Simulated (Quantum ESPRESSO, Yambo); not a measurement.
# Excitons of SnSeS (1T monolayer (Janus)): kernels and approximations, part 4 of 4

Aim: follow the lowest exciton of SnSeS (1T monolayer (Janus)) as the mesh is refined.

Quantum ESPRESSO 7.5 and Yambo 5.3.0; PBE and many-body steps on it, plane waves. Known limits of the many-body steps: not at the basis limit; no spin-orbit coupling; bindings not settled in the k mesh.

So far. Step 18 (k mesh (12×12×1)): The lowest state lies at 1.837 eV, 0.826 eV under the direct gap. Step 19 (Empty states on the mesh, 15×15×1 mesh, 58 bands): On this mesh the gap is 0.983 eV.

### Step 20. Conversion and set-up

This step: Yambo 5.3.0; conversion and set-up on PBE, plane waves, norm-conserving pseudopotentials.

On the command line:

```bash
$ (cd o/x.save; p2y > p2y.log; mv SAVE ../..); yambo > setup.log
```

Output:

```text
 Yambo, version 5.3.0

 [02] CORE Variables Setup
 =========================

  [02.01] Unit cells
  ==================

  Cell kind             :  HCP
  Atoms in the cell     :  Sn  S  Se
  number of Sn atoms    :  1
  number of S  atoms    :  1
  number of Se atoms    :  1

  List of atomic masses
  Mass of Sn    :  118.7100
  Mass of S     :  32.06000
  Mass of Se    :  78.97100

  List of atomic coordinates    : [cc]
  Sn1       :   0.00000   0.00000  14.27052  order 1
  S1       : -0.29506E-09   4.1344       17.030      order 2
[...]
rlu = crystal or reduced units; cc = cartesian coordinates; iku = interal k-units

 Q [ 1]         [rlu]:  0.000000  0.000000  0.000000
 Q [ 2]         [rlu]: -0.92291E-17  0.66667E-01   0.0000
 Q [ 3]         [rlu]: -0.18458E-16  0.13333       0.0000
[...]
Q [ 8]         [rlu]: -0.64604E-16  0.46667       0.0000
 Q [ 9]         [rlu]:  0.066667  0.066667  0.000000
 Q [10]         [rlu]:  0.066667  0.133333  0.000000
     [... 15 further rows ...]
 Q [26]         [rlu]:  0.266667  0.333333  0.000000
 Q [27]         [rlu]:  0.333333  0.333333  0.000000

  [03.01] X indexes
  =================

   [03.01.01] Sigma indexes
   ========================

 [06] Game Over & Game summary
```

### Step 21. k mesh (15×15×1)

This step: Bethe-Salpeter equation on PBE with a scissors shift, plane waves, norm-conserving pseudopotentials.

Input file bse12.in:

```
optics
bss
bse
em1s
dipoles
rim_cut
rim_w
RandQpts= 3000000
RandGvec= 100 RL
CUTGeo= "slab z"
RandGvecW= 9 RL
Chimod= "HARTREE"
BSKmod= "SEX"
BSEmod= "resonant"
BSSmod= "d"
BSENGexx= 30 Ry
BSENGBlk= 4 Ry
% BSEQptR
 1 | 1 |
%
% BSEBands
 22 | 27 |
%
% BEnRange
 0 | 6 | eV
%
% BDmRange
 0.1 | 0.1 | eV
%
BEnSteps= 121
% BLongDir
 1 | 0 | 0 |
%
% BndsRnXs
 1 | 58 |
%
NGsBlkXs= 4 Ry
% LongDrXs
 1 | 1 | 0 |
%
% KfnQP_E
 1.305 | 1.0 | 1.0 |
%
WRbsWF
```

On the command line:

```bash
$ OMP_NUM_THREADS=1 mpirun -n 4 yambo -F bse12.in -J bse12 -C bse12 > bse12.log
```

Output:

```text
 Yambo, version 5.3.0

 [02] CORE Variables Setup
 =========================

  [... cell, symmetries and grids as in the set-up ...]

  [02.05] Energies & Occupations
  ==============================

  [X] === General ===
  [X] Electronic Temperature                        :  0.000000  0.000000 [eV K]
  [X] Bosonic    Temperature                        :  0.000000  0.000000 [eV K]
  [X] Finite Temperature mode                       : no
  [X] El. density                                   :  0.27876E+24 [cm-3]
[...]
< -Wc [G = 5,G`=0] >-0.445055E-5  0.00000 * < -Wc [G = 6,G`=0] > 0.317490E-4  0.00000
     < -Wc [G = 7,G`=0] > 0.317512E-4  0.00000 * < -Wc [G = 8,G`=0] >-0.221269E-5  0.00000
     < -Wc [G = 9,G`=0] >-0.221281E-5  0.00000

    [09.01.05.04] Screened interaction header I/O
    =============================================

    [09.01.05.05] Main kernel loop
    ==============================

    [09.01.05.06] Wave-Function Phases
    ==================================

    [BSE] WF phases found       :  91.56379 [o/o]

   [09.01.06] BSE solver(s) @q1
   ============================

   [09.01.07] Diago Solver @q1
   ===========================

 [12] Game Over & Game summary
```

This step gave:

- transitions in the window: 1125
- direct gap of the transition levels: 2.680 eV
- lowest state: 1.861 eV
- first strong exciton (over a fiftieth of the strongest listed): 1.892 eV
- binding of the lowest state below the direct gap: 0.8189 eV

The lowest state lies at 1.861 eV, 0.819 eV under the direct gap.

Sheet polarisability (bohr); field along x; broadening 0.1 eV; transition window only. Limits: finite bands, cutoff and mesh; no spin-orbit coupling; exciton not shown settled in the k mesh. Table of Im polarisability of the sheet by photon energy; read off at these points:

| photon energy (eV) | BSE | no electron-hole interaction |
| --- | --- | --- |
| 0.0 | 0.0615 | 0.0341 |
| 0.2 | 0.0703 | 0.0376 |
| 0.4 | 0.0814 | 0.0416 |
| 0.6 | 0.0958 | 0.0465 |
| 0.8 | 0.115 | 0.0522 |
| 1.0 | 0.142 | 0.0593 |
| 1.2 | 0.184 | 0.0681 |
| 1.4 | 0.256 | 0.0794 |
| 1.6 | 0.424 | 0.0943 |
| 1.8 | 1.19 | 0.115 |
| 2.0 | 1.69 | 0.146 |
| 2.2 | 3.06 | 0.198 |
| 2.4 | 3.59 | 0.310 |
| 2.6 | 3.09 | 0.745 |
| 2.8 | 3.54 | 1.59 |
| 3.0 | 5.47 | 2.62 |
| 3.2 | 10.5 | 3.10 |
| 3.4 | 7.79 | 2.76 |
| 3.6 | 10.5 | 3.25 |
| 3.8 | 25.1 | 4.42 |
| 4.0 | 9.04 | 4.38 |
| 4.2 | 4.90 | 5.60 |
| 4.4 | 3.76 | 5.80 |
| 4.6 | 2.59 | 7.72 |
| 4.8 | 2.57 | 12.6 |
| 5.0 | 2.19 | 14.6 |
| 5.2 | 2.65 | 8.23 |
| 5.4 | 2.39 | 5.61 |
| 5.6 | 3.14 | 4.24 |
| 5.8 | 1.31 | 4.25 |
| 6.0 | 0.666 | 3.16 |

The window of bands is narrower than in the first exciton run, so this row is not like for like with it.

### Step 22. The runs together

| run | mesh | transitions | broadening (eV) | direct gap (eV) | lowest state (eV) | binding (eV) | tallest peak (eV) | height |
| --- | --- | --- | --- | --- | --- | --- | --- | --- |
| excitons | 6×6×1 | 720 | 0.1 | 2.664 | 1.656 | 1.008 | 3.60 | 39.7 |
| levels from G0W0 | 6×6×1 | 360 | 0.1 | 2.663 | 1.663 | 1.001 | 3.75 | 28.2 |
| triplet (no exchange term) | 6×6×1 | 360 | 0.1 | 2.664 | 1.619 | 1.045 | - | - |
| beyond Tamm-Dancoff | 6×6×1 | 360 | 0.1 | 2.664 | 1.658 | 1.006 | 3.60 | 36.8 |
| finite momentum (q 2) | 6×6×1 | 180 | 0.1 | - | 1.560 | - | - | - |
| finite momentum (q 3) | 6×6×1 | 180 | 0.1 | - | 1.349 | - | - | - |
| RPA with local fields (no direct term) | 6×6×1 | 720 | 0.1 | 2.664 | - | - | 5.95 | 20.8 |
| k mesh (9×9×1) | 9×9×1 | 810 | 0.1 | 2.709 | 1.781 | 0.927 | 3.70 | 33.0 |
| k mesh (12×12×1) | 12×12×1 | 720 | 0.1 | 2.664 | 1.837 | 0.826 | 3.80 | 23.1 |
| k mesh (15×15×1) | 15×15×1 | 1125 | 0.1 | 2.680 | 1.861 | 0.819 | 3.80 | 25.1 |

### Step 23. Results

- excitons: lowest state 1.656 eV (not settled in the k mesh)
- levels from G0W0: lowest state 1.663 eV (not settled in the k mesh)
- triplet (no exchange term): lowest state 1.619 eV (not settled in the k mesh)
- beyond Tamm-Dancoff: lowest state 1.658 eV (not settled in the k mesh)
- finite momentum (q 2): lowest state 1.560 eV (not settled in the k mesh)
- finite momentum (q 3): lowest state 1.349 eV (not settled in the k mesh)
- RPA with local fields (no direct term): tallest peak 6.0 eV
- k mesh (9×9×1): lowest state 1.781 eV (not settled in the k mesh)
- k mesh (12×12×1): lowest state 1.837 eV (not settled in the k mesh)
- k mesh (15×15×1): lowest state 1.861 eV (not settled in the k mesh)

In words: On the 6×6×1 mesh the lowest exciton lies at 1.656 eV, 1.008 eV below the direct gap. That state is dark or weak; the first strong one lies at 1.682 eV. Bindings below are those of the lowest state. The binding falls with the mesh: 0.83 eV on 12×12×1 and 0.82 eV on 15×15×1. A line in one over the number of k points through the two densest ends at 0.81 eV, a rough limit. Levels from G0W0, against «excitons (6×6×1)»: the lowest state moves by +0.006 eV (keys changed: BSEBands, BEnSteps, BEnRange, KfnQP_E and the band window). Triplet (no exchange term), against «excitons (6×6×1)»: the lowest state moves by −0.037 eV (keys changed: BSEBands, BSENGexx, BEnSteps, BEnRange and the band window). Triplets are dark. Beyond Tamm-Dancoff, against «excitons (6×6×1)»: the lowest state stays within 0.01 eV (keys changed: BSEBands, BSEmod, BEnSteps, BEnRange and the band window). Finite momentum (q 2), against «excitons (6×6×1)»: the lowest state moves by −0.096 eV (keys changed: BSEBands, BSEQptR, BEnSteps, BEnRange and the band window). Finite momentum (q 3), against «excitons (6×6×1)»: the lowest state moves by −0.307 eV (keys changed: BSEBands, BSEQptR, BEnSteps, BEnRange and the band window). RPA with local fields (no direct term), against «excitons (6×6×1)»: the tallest peak goes from 3.60 eV to 5.95 eV (keys changed: BSKmod, BSSmod and BSHayTrs). k mesh (9×9×1), against «excitons (6×6×1)»: the lowest state moves by +0.125 eV (keys changed: BndsRnXs, NGsBlkXs, BSEBands, BSENGBlk, BEnSteps, BEnRange, the mesh and the band window). k mesh (12×12×1), against «k mesh (9×9×1)»: the lowest state moves by +0.056 eV (keys changed: BSEBands, BEnSteps, BEnRange, the mesh and the band window). k mesh (15×15×1), against «k mesh (12×12×1)»: the lowest state moves by +0.024 eV. A rigid shift treats all transitions alike. In the G0W0 table the openings from the upper filled bands to the empty bands at the same k run from +1.10 to +1.66 eV (median +1.44), where the shift is +1.30 eV, so peaks stand off by such differences. Lines within a few meV of each other can be one level split by numerical noise, or distinct levels. Screening is static and electronic alone, and only transitions inside the band window count. The many-body steps are scalar-relativistic: spin-orbit coupling is not in them.

[Paths, hosts, dates, memory and timing lines, banners, echoed tables and standing remarks are left out of the program output.]

[Logs are printed without paths, hosts, clocks, repeated set-up lines and the standing remarks that a program may print on its own settings, such as how far it seeks lower states.]

[Runs of the session that timed out or met a known fault of the program may be left out.]

[Hosts, paths, dates, database ids (printed as entryN), source tags and the programs' standing remarks are cut or masked in the printed files.]
